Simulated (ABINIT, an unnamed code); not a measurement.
# Lattice dynamics of SiPb2 (Fm-3m) in two programs, part 2 of 4

How does SiPb2 (Fm-3m) vibrate, and is this structure a minimum?

ABINIT 10.8.3; DFT LDA, scalar-relativistic, plane waves, HGH norm-conserving pseudopotentials.

So far. Step 4 (Relaxing the cell and atoms): The volume changes by +0.2 % in this run and stands -4.0 % from the first cell. The relaxed cell has a = 6.868 Å (conventional setting).

The structure was built from a prototype and need not be the compound's stable phase.

## (6) Zone-centre response

At q = 0 one unit cell holds all displacements. The response is solved for single atoms along the cell's directions, and symmetry skips those that follow from others. The crystal is treated as a metal, which screens a static field, so no field response is asked.

Input file dfpt_gamma.abi:

```

# common to the responses
getwfk_filepath "gso_WFK"
kptopt 2
nqpt 1
qpt 0.0 0.0 0.0
asr 0
chneut 0

# displacements
rfphon 1
rfatpol 1 3
rfdir 1 1 1
tolvrs 1.0d-10
prtwf 0
prtpot 1

# basis, mesh and filling
ecut 20.0
ixc 7
ngkpt 6 6 6
nshiftk 1
shiftk 0.0 0.0 0.0
istwfk *1
occopt 3
tsmear 0.01
nband 12
nstep 100
diemac 1000000.0
prtebands 0
prtgsr 0
useylm 1

# cell and atoms
acell 3*1.0 Angstrom
rprim 
    0.0 3.433778554 3.433778554
    3.433778554 0.0 3.433778554
    3.433778554 3.433778554 0.0
ntypat 2
znucl 14 82
natom 3
typat 1 2 2
xred 
    0.0 0.0 0.0
    0.25 0.25 0.25
    0.75 0.75 0.75
pp_dirpath "./pseudo"
pseudos "Si.hgh, Pb.hgh"
```

Launch:

```console
> OMP_NUM_THREADS=1 mpirun -n 4 abinit dfpt_gamma.abi > dfpt_gamma.log
```

Numbers of over 12 decimals in the logs are rounded to 6 here.

dfpt_gamma.abo, the main output file:

```text
[banners, grids, parts of the stress and lines that vanish by symmetry left out]
- input  file    -> dfpt_gamma.abi
- output file    -> dfpt_gamma.abo
- root for input  files -> dfpt_gammai
- root for output files -> dfpt_gammao

 Symmetries : space group Fm -3 m (#225); Bravais cF (face-center cubic)
================================================================================
 Values of the parameters that define the memory need of the present run (RF).
     intxc =       0      iscf =       7    lmnmax =      14     lnmax =       6
     mgfft =      40  mpssoang =       3    mqgrid =    3001     natom =       3
  nloc_mem =       1    nspden =       1   nspinor =       1    nsppol =       1
      nsym =      48    n1xccc =       0    ntypat =       2    occopt =       3
   xclevel =       1
-    mband =          12        mffmem =           1         mkmem =          28
-   mkqmem =          28        mk1mem =          28           mpw =        2357
      nfft =       64000          nkpt =         112
- my_mband =          12
================================================================================
================================================================================

--------------------------------------------------------------------------------
------------- Echo of variables that govern the present computation ------------
--------------------------------------------------------------------------------
-
- outvars: echo of selected default values
-   iomode0 =  0 , fftalg0 =312 , wfoptalg0 =  0
-
- outvars: echo of global parameters not present in the input file
-  max_nthreads =    1
-
 -outvars: echo values of preprocessed input variables
 [... echo left out ...]
================================================================================

 chkinp: Checking input parameters for consistency.

[...]
== DATASET  1 ==================================================================
-   mpi_nproc: 4, omp_nthreads: 1 (-1 if OMP is not activated)

--- !DatasetInfo
iteration_state: {dtset: 1, }
dimensions: {natom: 3, nkpt: 112, mband: 12, nsppol: 1, nspinor: 1, nspden: 1, mpw: 2357, }
cutoff_energies: {ecut:  20.0, pawecutdg:  -1.0, }
electrons: {nelect:   1.20000000E+01, charge:   0.00000000E+00, occopt:   3.00000000E+00, tsmear:   1.00000000E-02, }
meta: {optdriver: 1, rfphon: 1, }
...

 mkfilename: getwfk from: gso_WFK

 Exchange-correlation functional for the present dataset will be:
  LDA: Perdew-Wang 92 LSD fit to Ceperley-Alder data - ixc=7
 Citation for XC functional:
  J.P.Perdew and Y.Wang, PRB 45, 13244 (1992)

 Real(R)+Recip(G) space primitive vectors, cartesian coordinates (Bohr,Bohr^-1):
 R(1)=  0.0000000  6.4889010  6.4889010  G(1)= -0.0770547  0.0770547  0.0770547
 R(2)=  6.4889010  0.0000000  6.4889010  G(2)=  0.0770547 -0.0770547  0.0770547
 R(3)=  6.4889010  6.4889010  0.0000000  G(3)=  0.0770547  0.0770547 -0.0770547
 Unit cell volume ucvol=  5.4644122E+02 bohr^3
 Angles (23,13,12)=  6.00000000E+01  6.00000000E+01  6.00000000E+01 degrees
 setup1 : take into account q-point for computing boxcut.

 getcut: wavevector=  0.0000  0.0000  0.0000  ngfft=  40  40  40
         ecut(hartree)=     20.000   => boxcut(ratio)=   2.16518

--- Pseudopotential description ------------------------------------------------
- pspini: atom type   1  psp file is ./pseudo/Si.hgh

- pspini: atom type   2  psp file is ./pseudo/Pb.hgh

   2.37310230E+02                                ecore*ucvol(ha*bohr**3)
--------------------------------------------------------------------------------

 ==>  initialize data related to q vector <==

 The list of irreducible perturbations for this q vector is:
    1)    idir= 1    ipert=   1
    2)    idir= 1    ipert=   2

[...]
The perturbation idir=   2  ipert=   1 is
 symmetric of a previously calculated perturbation.
 So, its SCF calculation is not needed.

 The perturbation idir=   3  ipert=   1 is
 symmetric of a previously calculated perturbation.
 So, its SCF calculation is not needed.

 The perturbation idir=   2  ipert=   2 is
 symmetric of a previously calculated perturbation.
 So, its SCF calculation is not needed.

 The perturbation idir=   3  ipert=   2 is
 symmetric of a previously calculated perturbation.
 So, its SCF calculation is not needed.

 The perturbation idir=   1  ipert=   3 is
 symmetric of a previously calculated perturbation.
 So, its SCF calculation is not needed.

 The perturbation idir=   2  ipert=   3 is
 symmetric of a previously calculated perturbation.
 So, its SCF calculation is not needed.

 The perturbation idir=   3  ipert=   3 is
 symmetric of a previously calculated perturbation.
 So, its SCF calculation is not needed.

--------------------------------------------------------------------------------
 Perturbation wavevector (in red.coord.)   0.000000  0.000000  0.000000
 Perturbation : displacement of atom   1   along direction   1
 Found     4 symmetries that leave the perturbation invariant.

[...]
dfpt_looppert : total number of electrons, from k and k+q
  fully or partially occupied states are    1.200000E+01 and    1.200000E+01.
 Initialisation of the first-order wave-functions :
  ireadwf=   0

--- !BeginCycle
iteration_state: {dtset: 1, }
solver: {iscf: 7, nstep: 100, nline: 4, wfoptalg: 0, }
tolerances: {tolvrs: 1.00E-10, }
...

     iter   2DEtotal(Ha)        deltaE(Ha) residm    vres2
-ETOT  1   52.569284634555     -7.366E+01 6.065E-01 1.366E+05
 ETOT  2   2.914135     -4.966E+01 6.044E-02 5.808E+02
 ETOT  3   2.647464     -2.667E-01 2.644E-04 1.071E+02
 ETOT  4   2.621360     -2.610E-02 2.469E-05 1.399E+00
 ETOT  5   2.621105     -2.547E-04 1.308E-06 1.419E-02
[...]
At SCF step    9       vres2   =  1.79E-11 < tolvrs=  1.00E-10 =>converged.
[...]
Mean square residual over all n,k,spin=   10.736E-16; max=  24.267E-15

 Thirteen components of 2nd-order total energy (hartree) are
 1,2,3: 0th-order hamiltonian combined with 1st-order wavefunctions
     kin0=   1.39148159E+02 eigvalue=  -1.52941454E+00  local=  -1.31932496E+02
 4,5,6: 1st-order hamiltonian combined with 1st and 0th-order wfs
 loc psp =   6.80230275E+01  Hartree=   3.18669765E+01     xc=  -1.28230339E+01
 note that "loc psp" includes a xc core correction that could be resolved
 7,8,9: eventually, occupation + non-local contributions
    edocc=   9.37362470E+00     enl0=   8.95080309E+01   enl1=  -3.15246721E+02
 1-9 gives the relaxation energy (to be shifted if some occ is /=2.0)
   erelax=  -1.23611847E+02
 10,11,12 Non-relaxation  contributions : frozen-wavefunctions and Ewald
 fr.local=  -5.55837427E+01 fr.nonlo=   1.61159683E+02  Ewald=   2.06570089E+01
 13,14 Frozen wf xc core corrections (1) and (2)
 frxc 1  =   0.00000000E+00  frxc 2 =   0.00000000E+00
 Resulting in :
 2DEtotal=    0.2621102363E+01 Ha. Also 2DEtotal=    0.713238287963E+02 eV
    (2DErelax=   -1.2361184665E+02 Ha. 2DEnonrelax=    1.2623294901E+02 Ha)
    (  non-var. 2DEtotal :    2.6211024558E+00 Ha)

[...]
Perturbation wavevector (in red.coord.)   0.000000  0.000000  0.000000
 Perturbation : displacement of atom   2   along direction   1
 Found     2 symmetries that leave the perturbation invariant.

--------------------------------------------------------------------------------

--------------------------------------------------------------------------------

 dfpt_looppert : total number of electrons, from k and k+q
  fully or partially occupied states are    1.200000E+01 and    1.200000E+01.
 Initialisation of the first-order wave-functions :
  ireadwf=   0

--- !BeginCycle
iteration_state: {dtset: 1, }
solver: {iscf: 7, nstep: 100, nline: 4, wfoptalg: 0, }
tolerances: {tolvrs: 1.00E-10, }
...

     iter   2DEtotal(Ha)        deltaE(Ha) residm    vres2
-ETOT  1   17.547100342892     -6.179E+01 1.179E-01 4.904E+04
[...]
ETOT  8   2.388897     -4.119E-10 2.330E-12 3.654E-08
 ETOT  9   2.388897     -1.285E-11 1.081E-14 8.419E-11

 At SCF step    9       vres2   =  8.42E-11 < tolvrs=  1.00E-10 =>converged.
[...]
Mean square residual over all n,k,spin=   19.105E-16; max=  10.810E-15

 Thirteen components of 2nd-order total energy (hartree) are
 1,2,3: 0th-order hamiltonian combined with 1st-order wavefunctions
     kin0=   7.88134187E+01 eigvalue=   1.13104308E+00  local=  -3.64315787E+01
 4,5,6: 1st-order hamiltonian combined with 1st and 0th-order wfs
 loc psp =  -3.36986266E+01  Hartree=   1.68240500E+01     xc=  -9.01149721E+00
 note that "loc psp" includes a xc core correction that could be resolved
 7,8,9: eventually, occupation + non-local contributions
    edocc=   9.67945937E+00     enl0=   1.59471835E+01   enl1=  -1.20205530E+02
 1-9 gives the relaxation energy (to be shifted if some occ is /=2.0)
   erelax=  -7.69520783E+01
 10,11,12 Non-relaxation  contributions : frozen-wavefunctions and Ewald
 fr.local=  -7.72093242E-01 fr.nonlo=   5.94560594E+01  Ewald=   2.06570089E+01
 13,14 Frozen wf xc core corrections (1) and (2)
 frxc 1  =   0.00000000E+00  frxc 2 =   0.00000000E+00
 Resulting in :
 2DEtotal=    0.2388896726E+01 Ha. Also 2DEtotal=    0.650051915183E+02 eV
    (2DErelax=   -7.6952078288E+01 Ha. 2DEnonrelax=    7.9340975014E+01 Ha)
    (  non-var. 2DEtotal :    2.3888965103E+00 Ha)

[...]
---- first-order wavefunction calculations are completed ----

 ==> Compute Derivative Database <==

 [... matrices left out ...]
  Phonon wavevector (reduced coordinates) :  0.00000  0.00000  0.00000
 Phonon energies in Hartree :
   1.783470E-06  1.783470E-06  1.783473E-06  3.301597E-04  3.301597E-04
   3.301597E-04  8.057026E-04  8.057026E-04  8.057026E-04
 Phonon frequencies in cm-1    :
-  3.914263E-01  3.914265E-01  3.914270E-01  7.246167E+01  7.246167E+01
-  7.246167E+01  1.768313E+02  1.768313E+02  1.768313E+02

== END DATASET(S) ==============================================================
================================================================================

 -outvars: echo values of variables after computation
            acell      1.8897261259E+00  1.8897261259E+00  1.8897261259E+00 Bohr
           etotal      2.3888967262E+00
            fcart      0.0000000000E+00  0.0000000000E+00  0.0000000000E+00
           strten      0.0000000000E+00  0.0000000000E+00  0.0000000000E+00
================================================================================
```

Numbers from this step:

* largest acoustic frequency at the zone centre before the sum rule: 0.39 cm⁻¹
* highest optical zone-centre mode (no LO-TO term): 176.8 cm⁻¹
* lowest optical zone-centre mode: 72.46 cm⁻¹

The acoustic modes at Γ come out as far as 0.4 cm⁻¹ from zero, where they should vanish, a small numerical error.

## (7) Phonons on a q mesh

Linear response treats each wavevector of the 2×2×2 mesh in the unit cell; the first-order potentials are kept for the electron-phonon matrix elements.

Input file dfpt_q.abi:

```
ndtset 2

# wavevectors
qpt1 0.5 0.0 0.0
qpt2 0.5 0.5 0.0

# displacements
getwfk_filepath "gso_WFK"
getwfq_filepath "gso_WFK"
kptopt 3
nqpt 1
rfphon 1
rfatpol 1 3
rfdir 1 1 1
tolvrs 1.0d-10
prtwf 0
prtpot 1

# basis, mesh and filling
ecut 20.0
ixc 7
ngkpt 6 6 6
nshiftk 1
shiftk 0.0 0.0 0.0
istwfk *1
occopt 3
tsmear 0.01
nband 12
nstep 100
diemac 1000000.0
prtebands 0
prtgsr 0
useylm 1

# cell and atoms
acell 3*1.0 Angstrom
rprim 
    0.0 3.433778554 3.433778554
    3.433778554 0.0 3.433778554
    3.433778554 3.433778554 0.0
ntypat 2
znucl 14 82
natom 3
typat 1 2 2
xred 
    0.0 0.0 0.0
    0.25 0.25 0.25
    0.75 0.75 0.75
pp_dirpath "./pseudo"
pseudos "Si.hgh, Pb.hgh"
```

Launch:

```console
> OMP_NUM_THREADS=1 mpirun -n 4 abinit dfpt_q.abi > dfpt_q.log
```

dfpt_q.abo, the main output file:

```text
[banners, grids, parts of the stress and lines that vanish by symmetry left out]
- input  file    -> dfpt_q.abi
- output file    -> dfpt_q.abo
- root for input  files -> dfpt_qi
[...]
DATASET    1 : space group Fm -3 m (#225); Bravais cF (face-center cubic)
[...]
nfft =       64000          nkpt =         216
[...]
DATASET    2 : space group Fm -3 m (#225); Bravais cF (face-center cubic)
[...]
nfft =       64000          nkpt =         216
[...]
== DATASET  1 ==================================================================
[...]
cutoff_energies: {ecut:  20.0, pawecutdg:  -1.0, }
[...]
Exchange-correlation functional for the present dataset will be:
  LDA: Perdew-Wang 92 LSD fit to Ceperley-Alder data - ixc=7
[...]
Perturbation : displacement of atom   1   along direction   1
[...]
-ETOT  1   731.03023211600      5.856E+02 1.782E+00 6.512E+06
 ETOT  2   5.135828     -7.259E+02 3.662E-01 1.209E+04
 ETOT  3   3.090329     -2.045E+00 6.798E-03 9.335E+03
 ETOT  4   2.156832     -9.335E-01 1.201E-03 1.222E+02
 ETOT  5   2.142463     -1.437E-02 7.752E-05 1.503E+00
[...]
At SCF step   12       vres2   =  9.91E-13 < tolvrs=  1.00E-10 =>converged.
[...]
Perturbation : displacement of atom   1   along direction   2
[...]
-ETOT  1   63.378434010185     -6.427E+01 7.359E-01 1.839E+05
[...]
At SCF step    9       vres2   =  3.29E-11 < tolvrs=  1.00E-10 =>converged.
[...]
Perturbation : displacement of atom   2   along direction   1
[...]
-ETOT  1   708.23064062447      6.096E+02 8.117E-01 6.429E+06
[...]
At SCF step   13       vres2   =  8.09E-12 < tolvrs=  1.00E-10 =>converged.
[...]
Perturbation : displacement of atom   2   along direction   2
[...]
-ETOT  1   24.491388380087     -5.626E+01 2.516E-01 7.414E+04
[...]
At SCF step   11       vres2   =  7.06E-13 < tolvrs=  1.00E-10 =>converged.
[...]
Phonon wavevector (reduced coordinates) :  0.50000  0.00000  0.00000
 Phonon energies in Hartree :
[...]
Phonon frequencies in cm-1    :
-  3.585890E+01  3.585890E+01  5.254227E+01  5.933868E+01  5.933868E+01
-  6.474168E+01  1.557417E+02  1.557417E+02  1.611989E+02
[...]
== DATASET  2 ==================================================================
[...]
cutoff_energies: {ecut:  20.0, pawecutdg:  -1.0, }
[...]
Exchange-correlation functional for the present dataset will be:
  LDA: Perdew-Wang 92 LSD fit to Ceperley-Alder data - ixc=7
[...]
Perturbation : displacement of atom   1   along direction   1
[...]
-ETOT  1   374.57556291521      2.353E+02 2.901E+00 2.493E+06
[...]
At SCF step   11       vres2   =  1.08E-11 < tolvrs=  1.00E-10 =>converged.
[...]
Perturbation : displacement of atom   2   along direction   1
[...]
-ETOT  1   278.00309930116      1.857E+02 1.459E+00 1.847E+06
[...]
ETOT 11   2.282893     -1.137E-12 4.379E-13 1.265E-09
 ETOT 12   2.282893     -1.592E-12 1.212E-13 2.436E-11
 At SCF step   12       vres2   =  2.44E-11 < tolvrs=  1.00E-10 =>converged.
[...]
Phonon wavevector (reduced coordinates) :  0.50000  0.50000  0.00000
 Phonon energies in Hartree :
[...]
Phonon frequencies in cm-1    :
-  3.967654E+01  4.050323E+01  4.050323E+01  5.384391E+01  5.384391E+01
-  7.471218E+01  1.498121E+02  1.498121E+02  1.620071E+02
[...]
strten1     0.0000000000E+00  0.0000000000E+00  0.0000000000E+00
           strten2     0.0000000000E+00  0.0000000000E+00  0.0000000000E+00
================================================================================
```

Read from the output:

| Quantity | Value |
| --- | --- |
| lowest mode on the q mesh (acoustic ones at the zone centre apart) | 35.86 cm⁻¹ |

Frequencies (cm⁻¹) before the sum rule at the irreducible wavevectors but Γ, which is solved apart; negative means imaginary. Frequencies by wavevector:

```tsv
q (fractions)	star	mode 1	mode 2	mode 3	mode 4	mode 5	mode 6	mode 7	mode 8	mode 9
0.5 0 0	4	35.86	35.86	52.54	59.34	59.34	64.74	155.7	155.7	161.2
0.5 0.5 0	3	39.68	40.5	40.5	53.84	53.84	74.71	149.8	149.8	162
```

[end of part 2 of 4]

[Host names and launcher messages were left out of these logs when they were recorded.]

[Logs are printed without paths, hosts, clocks, repeated set-up lines and the standing remarks that a program may print on its own settings, such as how far it seeks lower states.]

[Hosts, paths, dates, database ids (printed as entryN), source tags and the programs' standing remarks are cut or masked in the printed files.]
